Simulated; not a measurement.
## Si2MoN4 (MoSi2N4-type monolayer): converging the G0W0 gap

How do accuracy and time trade against each other in G0W0 on Si2MoN4 (MoSi2N4-type monolayer)?

Method: G0W0 on PBEsol, plane waves, PAW.

This is a report of a sequence of runs, with most program output left out.

**1. The structure**

The cell holds 7 atoms: 1 Mo, 4 N and 2 Si. Cell: a = 2.890 Å, b = 2.890 Å, c = 37.100 Å, α = 90.0°, β = 90.0°, γ = 120.0°. Vacuum lies along c.

Coordinates:

```xyz
7
Lattice="2.8899 0.0000 0.0000 -1.4449 2.5027 0.0000 0.0000 0.0000 37.1000" Properties=species:S:1:pos:R:3
Mo    0.0000    0.0000   18.5500
N     0.0000    1.6685   19.7854
N     0.0000    1.6685   17.3146
Si    0.0000    1.6685   21.5255
Si    0.0000    1.6685   15.5745
N     1.4449    0.8342   22.0341
N     1.4449    0.8342   15.0659
```

The structure was relaxed with PBEsol. The runs that relaxed it are not among those shown. The default PAW set here is soft_2. Its files were made with PBE. The Coulomb interaction is cut off across the vacuum.

**2. 115 empty bands, screening to 33 eV**

Now the one-shot GW correction: screening in the RPA, then the self-energy of the levels asked for.

input.yaml reads:

```yaml
crystal:
  lattice:
    - [2.8898995582, 0.0, 0.0]
    - [-1.4449497791, 2.5027264318, 0.0]
    - [0.0, 0.0, 37.1]
  atoms:
    - { symbol: Mo, position: [0.0, 0.0, 0.5] }
    - { symbol: "N", position: [0.3333333333, 0.6666666667, 0.5332982287] }
    - { symbol: "N", position: [0.3333333333, 0.6666666667, 0.4667017713] }
    - { symbol: Si, position: [0.3333333333, 0.6666666667, 0.5802011075] }
    - { symbol: Si, position: [0.3333333333, 0.6666666667, 0.4197988925] }
    - { symbol: "N", position: [0.6666666667, 0.3333333333, 0.5939103712] }
    - { symbol: "N", position: [0.6666666667, 0.3333333333, 0.4060896288] }
  periodic: [true, true, false]
kpoints:
  mp_grid: { grid: [9, 9, 1] }
hamiltonian:
  xc: pbesol
scf:
  occupations: { method: fixed }
gw:
  n_empty_bands: 115
  ecut_chi: 33.0
  qp_bands: [v2, c2]
  qp_kpoints: band_edges
  screening: { model: contour_deformation }
```

On the command line:

```console
dft run input.yaml --threads 3 --pin off --max-ram 92160MiB --backend cuda --events-out ev --progress --plain --runs-dir out --devices 1 --max-vram 13GiB
```

Run time: 20 s. Hardware: 1 × NVIDIA H100 80GB HBM3 (shared by 6 runs) with 3 threads of AMD EPYC 7R13 (Zen 3), shared host; peak memory 1.3 GiB; 32 s of CPU time.

This step gave:

```
bands summed                                 : 136
plane waves in the screening matrix          : 149
q-points in the mesh                         : 81
G0W0 gap on the mesh                         : 2.698 eV
k of the valence top                         : 0, 0, 0
k of the conduction bottom                   : 0.3333, 0.3333, 0
starting gap on the mesh                     : 1.728 eV
Z at the valence top                         : 0.7692
Z at the conduction bottom                   : 0.7660
least direct G0W0 gap on the computed points : 2.972 eV
```

The gap on the mesh goes from 1.73 eV to 2.70 eV, a correction of +0.97 eV. Between the two edge states, bare exchange in place of the xc potential would open the gap by 5.30 eV, and correlation takes back 4.33 eV.

**3. 326 empty bands, screening to 66 eV**

Another rung: the empty bands reach about as high as the screening cutoff, so the two stay in balance.

input.yaml, as its differences from that of step 2:

```diff
@@ -21,4 +21,4 @@
 gw:
-  n_empty_bands: 115
-  ecut_chi: 33.0
+  n_empty_bands: 326
+  ecut_chi: 66.0
   qp_bands: [v2, c2]
```

Wall time 46 s (1 × NVIDIA H100 80GB HBM3 (shared by 6 runs) with 3 threads); peak memory 1.7 GiB; 82 s of CPU time.

Numbers from this step:

```
bands summed                                 : 347
plane waves in the screening matrix          : 283
q-points in the mesh                         : 81
G0W0 gap on the mesh                         : 2.634 eV
k of the valence top                         : 0, 0, 0
k of the conduction bottom                   : 0.3333, 0.3333, 0
starting gap on the mesh                     : 1.728 eV
Z at the valence top                         : 0.7602
Z at the conduction bottom                   : 0.7565
least direct G0W0 gap on the computed points : 2.946 eV
```

Against the run with 9×9×1 mesh, 115 empty bands, screening to 33 eV, the gap moves by −0.06 eV.

**4. 702 empty bands, screening to 110 eV**

input.yaml, as its differences from that of step 3:

```diff
@@ -20,5 +20,6 @@
   occupations: { method: fixed }
+  convergence: { dr2_threshold: 1.0e-10 }
 gw:
-  n_empty_bands: 326
-  ecut_chi: 66.0
+  n_empty_bands: 702
+  ecut_chi: 110.0
   qp_bands: [v2, c2]
```

Run time: 2.6 min. Hardware: 1 × NVIDIA H100 80GB HBM3 (shared by 6 runs) with 3 threads; peak memory 3.1 GiB; 4.5 min of CPU time.

This step gave:

* bands summed: 723
* plane waves in the screening matrix: 765
* G0W0 gap on the mesh: 2.654 eV
* k of the valence top: 0, 0, 0
* k of the conduction bottom: 0.3333, 0.3333, 0
* starting gap on the mesh: 1.728 eV
* least direct G0W0 gap on the computed points: 2.984 eV

Against the run with 9×9×1 mesh, 326 empty bands, screening to 66 eV, the gap moves by +0.020 eV.

**5. 1291 empty bands, screening to 165 eV**

input.yaml, as its differences from that of step 4:

```diff
@@ -20,6 +20,5 @@
   occupations: { method: fixed }
-  convergence: { dr2_threshold: 1.0e-10 }
 gw:
-  n_empty_bands: 702
-  ecut_chi: 110.0
+  n_empty_bands: 1291
+  ecut_chi: 165.0
   qp_bands: [v2, c2]
```

Wall time 6.1 min (1 × NVIDIA H100 80GB HBM3 (shared by 6 runs) with 3 threads); peak memory 6.2 GiB; 11 min of CPU time.

Numbers from this step:

```
bands summed                                 : 1312
plane waves in the screening matrix          : 1163
G0W0 gap on the mesh                         : 2.673 eV
k of the valence top                         : 0, 0, 0
k of the conduction bottom                   : 0.3333, 0.3333, 0
starting gap on the mesh                     : 1.728 eV
least direct G0W0 gap on the computed points : 3.009 eV
```

Against the run with 9×9×1 mesh, 702 empty bands, screening to 110 eV, the gap moves by +0.019 eV.

**6. Changing the k mesh: 6×6×1 mesh, 326 empty bands, screening to 66 eV**

A second mesh at equal bands and cutoff isolates the sampling error. Bands and cutoff differ from the step before, so it is read against an earlier run that matches them.

input.yaml, as its differences from that of step 5:

```diff
@@ -15,3 +15,3 @@
 kpoints:
-  mp_grid: { grid: [9, 9, 1] }
+  mp_grid: { grid: [6, 6, 1] }
 hamiltonian:
@@ -21,4 +21,4 @@
 gw:
-  n_empty_bands: 1291
-  ecut_chi: 165.0
+  n_empty_bands: 326
+  ecut_chi: 66.0
   qp_bands: [v2, c2]
```

Wall time 14 s (1 × NVIDIA H100 80GB HBM3 (shared by 6 runs) with 3 threads); peak memory 1.5 GiB; 21 s of CPU time.

This step gave:

* bands summed: 347
* plane waves in the screening matrix: 283
* G0W0 gap on the mesh: 2.617 eV
* k of the valence top: 0, 0, 0
* k of the conduction bottom: 0.3333, 0.3333, 0
* starting gap on the mesh: 1.728 eV
* least direct G0W0 gap on the computed points: 2.937 eV

Against the run with 9×9×1 mesh, 326 empty bands, screening to 66 eV, the gap moves by −0.018 eV.

**7. Changing the k mesh: 3×3×1 mesh, 326 empty bands, screening to 66 eV**

input.yaml, as its differences from that of step 6:

```diff
@@ -15,3 +15,3 @@
 kpoints:
-  mp_grid: { grid: [6, 6, 1] }
+  mp_grid: { grid: [3, 3, 1] }
 hamiltonian:
```

Run time: 9 s. Hardware: 1 × NVIDIA H100 80GB HBM3 (shared by 6 runs) with 3 threads; peak memory 1.2 GiB.

This step gave:

```yaml
bands_summed: 347
plane_waves_in_the_screening_matrix: 283
g0w0_gap_on_the_mesh: 2.324 eV
k_of_the_valence_top: 0, 0, 0
k_of_the_conduction_bottom: 0.3333, 0.3333, 0
starting_gap_on_the_mesh: 1.721 eV
least_direct_g0w0_gap_on_the_computed_points: 2.670 eV
```

Against the run with 6×6×1 mesh, 326 empty bands, screening to 66 eV, the gap moves by −0.29 eV.

**8. Changing the k mesh: 12×12×1 mesh, 326 empty bands, screening to 66 eV**

input.yaml, as its differences from that of step 7:

```diff
@@ -15,3 +15,3 @@
 kpoints:
-  mp_grid: { grid: [3, 3, 1] }
+  mp_grid: { grid: [12, 12, 1] }
 hamiltonian:
```

It took 2.2 min on 1 × NVIDIA H100 80GB HBM3 (shared by 6 runs) with 3 threads; peak memory 2.1 GiB; 3.8 min of CPU time.

Numbers from this step:

```
bands summed                                 : 347
plane waves in the screening matrix          : 283
G0W0 gap on the mesh                         : 2.635 eV
k of the valence top                         : 0, 0, 0
k of the conduction bottom                   : 0.3333, 0.3333, 0
starting gap on the mesh                     : 1.728 eV
least direct G0W0 gap on the computed points : 2.943 eV
```

Against the run with 3×3×1 mesh, 326 empty bands, screening to 66 eV, the gap moves by +0.31 eV.

**9. Side by side**

Times are wall times on 1 × NVIDIA H100 80GB HBM3 (shared by 6 runs) with 3 threads of AMD EPYC 7R13 (Zen 3), shared host, good to a factor of about two.

```
   mesh        files            frequency  bands summed  cutoff (eV)  start (eV)  G0W0 (eV)     time  host memory (GiB)
  9×9×1  default PAW  contour deformation           136           33       1.728      2.698     20 s                1.3
  9×9×1  default PAW  contour deformation           347           66       1.728      2.634     46 s                1.7
  9×9×1  default PAW  contour deformation           723          110       1.728      2.654  2.6 min                3.1
  9×9×1  default PAW  contour deformation          1312          165       1.728      2.673  6.1 min                6.2
  6×6×1  default PAW  contour deformation           347           66       1.728      2.617     14 s                1.5
  3×3×1  default PAW  contour deformation           347           66       1.721      2.324      9 s                1.2
12×12×1  default PAW  contour deformation           347           66       1.728      2.635  2.2 min                2.1
```

The parts of the quasiparticle energy at the two band edges (eV; QP = start + Σx + Σc − Vxc):

```
       run               edge  start      Σx     Σc     Vxc     Z     QP
 136 bands        valence top  -5.38  -20.91   1.56  -19.92  0.77  -4.82
 136 bands  conduction bottom  -3.66  -17.24  -2.76  -21.54  0.77  -2.12
 347 bands        valence top  -5.38  -20.91   1.18  -19.92  0.76  -5.20
 347 bands  conduction bottom  -3.66  -17.24  -3.21  -21.54  0.76  -2.57
 723 bands        valence top  -5.38  -20.91   0.91  -19.92  0.76  -5.47
 723 bands  conduction bottom  -3.66  -17.24  -3.46  -21.54  0.75  -2.82
1312 bands        valence top  -5.38  -20.91   0.74  -19.92  0.75  -5.64
1312 bands  conduction bottom  -3.66  -17.24  -3.61  -21.54  0.75  -2.97
```

**10. Summary of results**

```yaml
136_bands_33_ev: 2.698 eV
347_bands_66_ev: 2.634 eV
723_bands_110_ev: 2.654 eV
1312_bands_165_ev: 2.673 eV
estimated_limit_in_bands_and_cutoff: 2.70 eV
mesh_and_start: 9×9×1, PBEsol
```

**Reading.** A line in one over the bands through the two highest rungs gives 2.70 eV, +0.02 eV from the top rung; the pair below gives 2.67 eV, in fair agreement. The rungs stand 0.00 eV (136 bands), 0.06 eV (347 bands), 0.04 eV (723 bands) and 0.02 eV (1312 bands) from it. From 136 to 1312 bands the gap moves by −0.02 eV while the time grows 18-fold. Σc changes by −0.83 eV at the valence top and −0.85 eV at the conduction bottom, so the levels themselves move more than the gap between them. On the 6×6×1 mesh in place of 9×9×1 the gap differs by −0.02 eV, of which −0.0004 eV is already in the start. On the 3×3×1 mesh in place of 9×9×1 the gap differs by −0.31 eV, of which −0.01 eV is already in the start. On the 12×12×1 mesh in place of 9×9×1 the gap differs by +0.001 eV, of which +0.00 eV is already in the start. The cheapest rung within 0.1 eV of this estimate is that with 136 bands (20 s). The mesh in the plane is coarse for a sheet; gap and any exciton binding can still move on denser ones. The many-body steps are scalar-relativistic: spin-orbit coupling is not in them.

[Paths, hosts, dates, memory and timing lines, banners, echoed tables and standing remarks are left out of the program output.]

[Logs are printed without paths, hosts, clocks, repeated set-up lines and the standing remarks that a program may print on its own settings, such as how far it seeks lower states.]

[Runs of the session that timed out or met a known fault of the program may be left out.]

[Cells called generated may have been cut or substituted from an entry of the Crystallography Open Database or the Materials Project.]

[Hosts, paths, dates, database ids (printed as entryN), source tags and the programs' standing remarks are cut or masked in the printed files.]
